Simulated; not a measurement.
Records of electronic-structure calculations.

```cif
data_yti2pd2
_symmetry_space_group_name_H-M 'I4/mmm'
_symmetry_Int_Tables_number 139
_cell_length_a 4.6019
_cell_length_b 4.6019
_cell_length_c 9.2032
_cell_angle_alpha 90.000
_cell_angle_beta 90.000
_cell_angle_gamma 90.000
_cell_volume 194.90
loop_
_atom_site_label
_atom_site_type_symbol
_atom_site_symmetry_multiplicity
_atom_site_Wyckoff_symbol
_atom_site_fract_x
_atom_site_fract_y
_atom_site_fract_z
_atom_site_occupancy
Pd1 Pd 4 d 0.00000 0.50000 0.25000 1
Y1 Y 2 a 0.00000 0.00000 0.00000 1
Ti1 Ti 4 e 0.00000 0.00000 0.36203 1
_calc_subject 'A hypothetical structure for YTi2Pd2'
_calc_method 'DFT, PBEsol, plane-wave PAW, files of the set soft_1, scalar-relativistic, no spin, cell and ions relaxed at zero pressure; PAW set soft_1 (and 1 further level or step)'
_calc_program 'unnamed code'
_calc_settings_of_one_run 'cutoff 420 eV, 9×9×9 k-mesh, Fermi-Dirac occupations, smearing width 0.05 eV, PAW set soft 1'
_calc_cost '2 runs, 24 s in all on 4 threads of Intel Xeon 6975P-C (Granite Rapids), shared host (the runs of this entry)'
_calc_notes 'Bands cross the Fermi level, so it is a metal or semimetal at this level. The electron count is odd, which forces that without spin polarisation or a larger cell. The runs have no spin, and magnetism wasn’t tested.'
_calc_space_group_relaxed 'I4/mmm'
_calc_conventional_cell 'a = 4.602, b = 4.602, c = 9.203 Å; α = 90.0°, β = 90.0°, γ = 90.0°'
_calc_volume_per_atom '19.49 Å³ (guess 18.00)'
```

[Logs are printed without paths, hosts, clocks, repeated set-up lines and the standing remarks that a program may print on its own settings, such as how far it seeks lower states.]

[Hosts, paths, dates, database ids (printed as entryN), source tags and the programs' standing remarks are cut or masked in the printed files.]
